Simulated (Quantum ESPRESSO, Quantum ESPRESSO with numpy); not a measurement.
# Strain and the band edges of Rb3SeF (invented, antiperovskite type), part 2 of 2

What does a small strain do to the gap and valleys of Rb3SeF (invented, antiperovskite type)? The cell was relaxed beforehand at this level; its volume lies 23.5 % under that of the starting entry.

Quantum ESPRESSO 7.5; DFT PBEsol, scalar-relativistic, plane waves, GBRV ultrasoft pseudopotentials.

So far. Step 6 (Ground state of the strained cell: uniform, -1 %): The run ends at a pressure of 0.32 GPa. Step 8 (Ground state of the strained cell: along z, +1 %): The run ends at a pressure of -0.09 GPa.

### Step 10. Ground state of the strained cell: along z, -1 %

The same strain reversed: the difference of the two runs gives the linear term.

The cell differs from the one that the last finished run ended in (c 6.467 → 6.338 Å).

File scf.in:

```
 &control
    calculation='scf',
    prefix='x',
    outdir='./tmp',
    pseudo_dir='./pseudo',
    tprnfor=.true.,
    tstress=.true.,
 /
 &system
    ibrav=0,
    nat=5,
    ntyp=3,
    ecutwfc=45.0,
    ecutrho=270.0,
    occupations='fixed',
    nbnd=22,
 /
 &electrons
    conv_thr=1.0d-10,
    mixing_beta=0.7,
    electron_maxstep=100,
 /
ATOMIC_SPECIES
 F      18.9984  F.upf
 Se     78.9710  Se.upf
 Rb     85.4678  Rb.upf
CELL_PARAMETERS angstrom
     6.402488798    0.000000000    0.000000000
     0.000000000    6.402488798    0.000000000
     0.000000000    0.000000000    6.338463910
ATOMIC_POSITIONS crystal
 F      0.000000000   0.000000000   0.000000000
 Se     0.500000000   0.500000000   0.500000000
 Rb     0.500000000   0.500000000   0.000000000
 Rb     0.500000000   0.000000000   0.500000000
 Rb     0.000000000   0.500000000   0.500000000
K_POINTS automatic
 4 4 4 0 0 0
```

On the command line:

```sh
$ OMP_NUM_THREADS=1 mpirun -n 4 pw.x -nk 4 -in scf.in > scf.out
```

What it wrote:

```text
[banner, memory and clock lines left out]
Program PWSCF v.7.5

     Message from routine setup:
     using ibrav=0 with symmetry is DISCOURAGED, use correct ibrav instead

     G-vector sticks info

     bravais-lattice index     =            0
     lattice parameter (alat)  =      12.0990  a.u.
     unit-cell volume          =    1753.3890 (a.u.)^3
     number of atoms/cell      =            5
     number of atomic types    =            3
     number of electrons       =        40.00
[...]
atom    5 type  3   force =     0.00000000    0.00000000    0.00000000

     Total force =     0.000000     Total SCF correction =     0.000000

     Computing stress (Cartesian axis) and pressure

     negative rho (up, down):  2.130E-01 0.000E+00
          total   stress  (Ry/bohr**3)                   (kbar)     P=        1.06
[...]
0.00000000   0.00000059   0.00000000            0.00        0.09        0.00
   0.00000000   0.00000000   0.00002038            0.00        0.00        3.00

     XML data file, charge density, pseudopotentials, collected wavefunctions
[key lines of the parts left out:]
!    total energy              =    -251.47005577 Ry
convergence has been achieved in  10 iterations
```

Wall time 26 s (4 MPI ranks of Arm Neoverse V2, shared host); peak memory 0.25 GiB; 1.7 min of CPU time.

The run ends at a pressure of 0.11 GPa.

### Step 11. Strained cell: along z, -1 %

File bands.in:

```
 &control
  verbosity = 'high'
    calculation='bands',
    prefix='x',
    outdir='./tmp',
    pseudo_dir='./pseudo',
 /
 &system
  nbnd = 29
    ibrav=0,
    nat=5,
    ntyp=3,
    ecutwfc=45.0,
    ecutrho=270.0,
    occupations='fixed',
 /
 &electrons
  diago_full_acc = .true.
  diago_thr_init = 1.0d-9
    conv_thr=1.0d-10,
    mixing_beta=0.7,
    electron_maxstep=100,
 /
ATOMIC_SPECIES
 F      18.9984  F.upf
 Se     78.9710  Se.upf
 Rb     85.4678  Rb.upf
CELL_PARAMETERS angstrom
     6.402488798    0.000000000    0.000000000
     0.000000000    6.402488798    0.000000000
     0.000000000    0.000000000    6.338463910
ATOMIC_POSITIONS crystal
 F      0.000000000   0.000000000   0.000000000
 Se     0.500000000   0.500000000   0.500000000
 Rb     0.500000000   0.500000000   0.000000000
 Rb     0.500000000   0.000000000   0.500000000
 Rb     0.000000000   0.500000000   0.500000000
K_POINTS crystal
 2
   0.000000000  0.000000000  0.000000000 1
   0.000000000  0.000000000  0.000000000 1
```

On the command line:

```sh
$ OMP_NUM_THREADS=1 mpirun -n 4 pw.x -nk 4 -in bands.in > bands.out
```

What it wrote:

```text
[banner, memory and clock lines left out]
Program PWSCF v.7.5

     Atomic positions and unit cell read from directory:
     ./tmp/x.save/

     Message from routine setup:
     using ibrav=0 with symmetry is DISCOURAGED, use correct ibrav instead

     Message from routine divide_et_impera:
     suboptimal parallelization: some nodes have no k-points

     G-vector sticks info

     bravais-lattice index     =            0
     lattice parameter (alat)  =      12.0990  a.u.
     unit-cell volume          =    1753.3890 (a.u.)^3
     number of atoms/cell      =            5
[...]
-25.7035 -25.6883 -25.6508 -17.7847  -9.9504  -9.9430  -9.9430  -9.8675
    -9.8458  -9.8458  -9.6925  -9.6925  -9.6734  -9.3729   0.4018   0.4018
     0.4039   1.0443   1.0443   1.0899   2.6439   4.9197   4.9670   5.2354
     5.2442   5.2442   7.3711   7.3711   7.4340

          k = 0.0000 0.0000 0.0000 (  8933 PWs)   bands (ev):

   -25.7035 -25.6883 -25.6508 -17.7847  -9.9504  -9.9430  -9.9430  -9.8675
    -9.8458  -9.8458  -9.6925  -9.6925  -9.6734  -9.3729   0.4018   0.4018
     0.4039   1.0443   1.0443   1.0899   2.6439   4.9197   4.9670   5.2354
     5.2442   5.2442   7.3711   7.3711   7.4340

     XML data file, pseudopotentials, collected wavefunctions
```

The job ended after 4.9 s (4 MPI ranks; peak memory 0.17 GiB; 19 s of CPU time).

From the highest filled level of the list; bands 1 to 20 are filled. Levels at the listed points:

```
k1  k2  k3  band 18 (eV)  band 19 (eV)  band 20 (eV)  band 21 (eV)  band 22 (eV)  band 23 (eV)
 0   0   0       -0.0456       -0.0456             0         1.554          3.83         3.877
 0   0   0       -0.0456       -0.0456             0         1.554          3.83         3.877
```

### Step 12. Ground state of the strained cell: shear along [111], +1 %

A shear along [111] gives the trigonal potential and C44.

The cell differs from the one that the last finished run ended in (c 6.338 → 6.403 Å, α 90.0 → 88.8°, β 90.0 → 88.8°, γ 90.0 → 88.8°).

Changes to scf.in since step 10:

```diff
@@ -27,5 +27,5 @@
 CELL_PARAMETERS angstrom
-     6.402488798    0.000000000    0.000000000
-     0.000000000    6.402488798    0.000000000
-     0.000000000    0.000000000    6.338463910
+     6.402488798    0.064024888    0.064024888
+     0.064024888    6.402488798    0.064024888
+     0.064024888    0.064024888    6.402488798
 ATOMIC_POSITIONS crystal
```

On the command line:

```sh
$ OMP_NUM_THREADS=1 mpirun -n 4 pw.x -nk 4 -in scf.in > scf.out
```

What it wrote:

```text
[banner, memory and clock lines left out]
Program PWSCF v.7.5

     Message from routine setup:
     using ibrav=0 with symmetry is DISCOURAGED, use correct ibrav instead

     G-vector sticks info

     bravais-lattice index     =            0
     lattice parameter (alat)  =      12.1002  a.u.
     unit-cell volume          =    1770.5722 (a.u.)^3
     number of atoms/cell      =            5
     number of atomic types    =            3
     number of electrons       =        40.00
[...]
atom    5 type  3   force =    -0.00000000    0.00000000   -0.00000000

     Total force =     0.000000     Total SCF correction =     0.000000

     Computing stress (Cartesian axis) and pressure

     negative rho (up, down):  2.129E-01 0.000E+00
          total   stress  (Ry/bohr**3)                   (kbar)     P=       -0.02
[...]
-0.00000244  -0.00000011  -0.00000244           -0.36       -0.02       -0.36
  -0.00000244  -0.00000244  -0.00000011           -0.36       -0.36       -0.02

     XML data file, charge density, pseudopotentials, collected wavefunctions
[key lines of the parts left out:]
!    total energy              =    -251.47010509 Ry
convergence has been achieved in  10 iterations
```

Run time: 23 s. Hardware: 4 MPI ranks; peak memory 0.25 GiB.

The run ends at a pressure of 0.00 GPa.

### Step 13. Strained cell: shear along [111], +1 %

Changes to bands.in since step 11:

```diff
@@ -28,5 +28,5 @@
 CELL_PARAMETERS angstrom
-     6.402488798    0.000000000    0.000000000
-     0.000000000    6.402488798    0.000000000
-     0.000000000    0.000000000    6.338463910
+     6.402488798    0.064024888    0.064024888
+     0.064024888    6.402488798    0.064024888
+     0.064024888    0.064024888    6.402488798
 ATOMIC_POSITIONS crystal
```

On the command line:

```sh
$ OMP_NUM_THREADS=1 mpirun -n 4 pw.x -nk 4 -in bands.in > bands.out
```

What it wrote:

```text
[banner, memory and clock lines left out]
Program PWSCF v.7.5

     Atomic positions and unit cell read from directory:
     ./tmp/x.save/

     Message from routine setup:
     using ibrav=0 with symmetry is DISCOURAGED, use correct ibrav instead

     Message from routine divide_et_impera:
     suboptimal parallelization: some nodes have no k-points

     G-vector sticks info

     bravais-lattice index     =            0
     lattice parameter (alat)  =      12.1002  a.u.
     unit-cell volume          =    1770.5722 (a.u.)^3
     number of atoms/cell      =            5
[...]
-25.7584 -25.7385 -25.7385 -17.8112 -10.0235  -9.9926  -9.9926  -9.9239
    -9.9239  -9.9030  -9.7574  -9.7442  -9.7442  -9.4095   0.3746   0.3746
     0.3776   1.0026   1.0042   1.0042   2.5939   4.8901   4.8901   5.1413
     5.2251   5.2251   7.2225   7.3587   7.3587

          k = 0.0000 0.0000 0.0000 (  8991 PWs)   bands (ev):

   -25.7584 -25.7385 -25.7385 -17.8112 -10.0235  -9.9926  -9.9926  -9.9239
    -9.9239  -9.9030  -9.7574  -9.7442  -9.7442  -9.4095   0.3746   0.3746
     0.3776   1.0026   1.0042   1.0042   2.5939   4.8901   4.8901   5.1413
     5.2251   5.2251   7.2225   7.3587   7.3587

     XML data file, pseudopotentials, collected wavefunctions
```

It took 4.9 s on 4 MPI ranks; peak memory 0.17 GiB.

From the highest filled level of the list; bands 1 to 20 are filled. Levels at the listed points:

```
k1  k2  k3  band 18 (eV)  band 19 (eV)  band 20 (eV)  band 21 (eV)  band 22 (eV)  band 23 (eV)
 0   0   0       -0.0017             0             0          1.59         3.886         3.886
 0   0   0       -0.0017             0             0          1.59         3.886         3.886
```

### Step 14. Ground state of the strained cell: shear along [111], -1 %

The opposite sign, so that central differences cancel the even orders.

The cell differs from the one that the last finished run ended in (α 88.8 → 91.1°, β 88.8 → 91.1°, γ 88.8 → 91.1°).

Changes to scf.in since step 12:

```diff
@@ -27,5 +27,5 @@
 CELL_PARAMETERS angstrom
-     6.402488798    0.064024888    0.064024888
-     0.064024888    6.402488798    0.064024888
-     0.064024888    0.064024888    6.402488798
+     6.402488798   -0.064024888   -0.064024888
+    -0.064024888    6.402488798   -0.064024888
+    -0.064024888   -0.064024888    6.402488798
 ATOMIC_POSITIONS crystal
```

On the command line:

```sh
$ OMP_NUM_THREADS=1 mpirun -n 4 pw.x -nk 4 -in scf.in > scf.out
```

What it wrote:

```text
[banner, memory and clock lines left out]
Program PWSCF v.7.5

     Message from routine setup:
     using ibrav=0 with symmetry is DISCOURAGED, use correct ibrav instead

     G-vector sticks info

     bravais-lattice index     =            0
     lattice parameter (alat)  =      12.1002  a.u.
     unit-cell volume          =    1770.5651 (a.u.)^3
     number of atoms/cell      =            5
     number of atomic types    =            3
     number of electrons       =        40.00
[...]
atom    5 type  3   force =     0.00000000   -0.00000000   -0.00000000

     Total force =     0.000000     Total SCF correction =     0.000000

     Computing stress (Cartesian axis) and pressure

     negative rho (up, down):  2.129E-01 0.000E+00
          total   stress  (Ry/bohr**3)                   (kbar)     P=       -0.02
[...]
0.00000271  -0.00000012   0.00000271            0.40       -0.02        0.40
   0.00000271   0.00000271  -0.00000012            0.40        0.40       -0.02

     XML data file, charge density, pseudopotentials, collected wavefunctions
[key lines of the parts left out:]
!    total energy              =    -251.47009386 Ry
convergence has been achieved in  10 iterations
```

Elapsed: 23 s, on 4 MPI ranks; peak memory 0.25 GiB.

The run ends at a pressure of 0.00 GPa.

### Step 15. Strained cell: shear along [111], -1 %

Changes to bands.in since step 13:

```diff
@@ -28,5 +28,5 @@
 CELL_PARAMETERS angstrom
-     6.402488798    0.064024888    0.064024888
-     0.064024888    6.402488798    0.064024888
-     0.064024888    0.064024888    6.402488798
+     6.402488798   -0.064024888   -0.064024888
+    -0.064024888    6.402488798   -0.064024888
+    -0.064024888   -0.064024888    6.402488798
 ATOMIC_POSITIONS crystal
```

On the command line:

```sh
$ OMP_NUM_THREADS=1 mpirun -n 4 pw.x -nk 4 -in bands.in > bands.out
```

What it wrote:

```text
[banner, memory and clock lines left out]
Program PWSCF v.7.5

     Atomic positions and unit cell read from directory:
     ./tmp/x.save/

     Message from routine setup:
     using ibrav=0 with symmetry is DISCOURAGED, use correct ibrav instead

     Message from routine divide_et_impera:
     suboptimal parallelization: some nodes have no k-points

     G-vector sticks info

     bravais-lattice index     =            0
     lattice parameter (alat)  =      12.1002  a.u.
     unit-cell volume          =    1770.5651 (a.u.)^3
     number of atoms/cell      =            5
[...]
-25.7584 -25.7385 -25.7385 -17.8110 -10.0130 -10.0130  -9.9824  -9.9313
    -9.9098  -9.9098  -9.7528  -9.7528  -9.7400  -9.4095   0.3744   0.3764
     0.3764   1.0026   1.0026   1.0060   2.5938   4.8898   4.8898   5.1694
     5.1694   5.2535   7.2671   7.2671   7.4058

          k = 0.0000 0.0000 0.0000 (  8967 PWs)   bands (ev):

   -25.7584 -25.7385 -25.7385 -17.8110 -10.0130 -10.0130  -9.9824  -9.9313
    -9.9098  -9.9098  -9.7528  -9.7528  -9.7400  -9.4095   0.3744   0.3764
     0.3764   1.0026   1.0026   1.0060   2.5938   4.8898   4.8898   5.1694
     5.1694   5.2535   7.2671   7.2671   7.4058

     XML data file, pseudopotentials, collected wavefunctions
```

Elapsed: 4.8 s, on 4 MPI ranks; peak memory 0.17 GiB; 19 s of CPU time.

From the highest filled level of the list; bands 1 to 20 are filled. Levels at the listed points:

```
k1  k2  k3  band 18 (eV)  band 19 (eV)  band 20 (eV)  band 21 (eV)  band 22 (eV)  band 23 (eV)
 0   0   0       -0.0034       -0.0034             0         1.588         3.884         3.884
 0   0   0       -0.0034       -0.0034             0         1.588         3.884         3.884
```

### Step 16. Deformation potentials

Levels of different cells share no zero. Differences between bands need none; single edges are taken against the potential at the nuclei and a deep semicore band.

This step: DFT PBEsol, scalar-relativistic, plane waves, GBRV ultrasoft pseudopotentials (Quantum ESPRESSO with numpy post-processing).

Numbers from this step:

| Property | Result |
| --- | --- |
| bulk modulus | 10 GPa |
| conduction volume potential | 1.374 eV, from the deepest semicore band |
| valence volume potential | 0.678 eV, from the deepest semicore band |
| C11 | 28.3 GPa |
| C12 | 0.9 GPa |
| C44 | 1.9 GPa |
| shear deformation potential b | -1.448 eV (Bir-Pikus, valence band at Γ) |
| shear deformation potential d | -0.048 eV (Bir-Pikus, valence band at Γ) |
| effective acoustic potentials | 1.37, 2.54 eV, electrons and holes, as the scattering model takes them: the volume part, with a shear part where a uniaxial potential or b and d were obtained; below cubic symmetry the r.m.s. over the strain directions that were run, each counted once |
| volume deformation potential of the gap | 0.696 eV, dE_gap/dlnV |
| pressure coefficient of the gap | -69.6 meV/GPa |

Central differences at +-0.01; hydro per unit volume strain; trig: xy = yz = xz; mean over a degenerate set; potential at the nuclei: smooth potential under a Gaussian of 0.2 Å, mean over atoms; neither reference gives absolute potentials. Deformation, by row:

```
strain        band  point  kx (Å⁻¹)  ky (Å⁻¹)  kz (Å⁻¹)  dE/d(strain), from the electrostatic potential at the nuclei (eV)  the same from the deepest semicore band (eV)  lowest branch less the mean (eV)  highest branch less the mean (eV)
 hydro  conduction      Γ         0         0         0                                                              0.689                                         1.374                                 -                                  -
 hydro     valence      Γ         0         0         0                                                             -0.007                                         0.678                                 0                                  0
    zz  conduction      Γ         0         0         0                                                              0.689                                         1.949                                 -                                  -
    zz     valence      Γ         0         0         0                                                             -0.008                                         1.252                            -2.896                              1.448
  trig  conduction      Γ         0         0         0                                                              0.005                                         0.007                                 -                                  -
  trig     valence      Γ         0         0         0                                                             -0.003                                             0                            -0.167                              0.084
```

One per cent more volume, by uniform scaling, moves the gap of 1.59 eV by +7 meV.

### Step 17. What came out

```yaml
bulk_modulus: 10 GPa
conduction_volume_potential: 1.374 eV, from the deepest semicore band
valence_volume_potential: 0.678 eV, from the deepest semicore band
c11: 28.3 GPa
c12: 0.9 GPa
c44: 1.9 GPa
shear_deformation_potential_b: -1.448 eV (Bir-Pikus, valence band at Γ)
shear_deformation_potential_d: -0.048 eV (Bir-Pikus, valence band at Γ)
effective_acoustic_potentials: 1.37, 2.54 eV, electrons and holes, as the scattering model takes them: the volume part, with a shear part where a uniaxial potential or b and d were obtained; below cubic symmetry the r.m.s. over the strain directions that were run, each counted once
volume_deformation_potential_of_the_gap: 0.696 eV, dE_gap/dlnV
pressure_coefficient_of_the_gap: -69.6 meV/GPa
```

In words: The gap changes by 0.70 eV per unit of uniform volume strain, and by -70 meV per GPa of hydrostatic pressure. Uniform shrinking of the cell narrows the gap. Differences between bands need no reference. Shifts of a single edge depend on the reference, and neither one used here is absolute. Spin–orbit coupling is left out, which can shift and split bands of the heavier elements. The structure was built on a prototype and is not known to exist; its stability against other structures was not tested. A zone-centre mode is imaginary: this structure is unstable and would distort.

[Launcher and loader lines and one remark on files are left out of these logs.]

[Logs are printed without paths, hosts, clocks, repeated set-up lines and the standing remarks that a program may print on its own settings, such as how far it seeks lower states.]

[Hosts, paths, dates, database ids (printed as entryN), source tags and the programs' standing remarks are cut or masked in the printed files.]
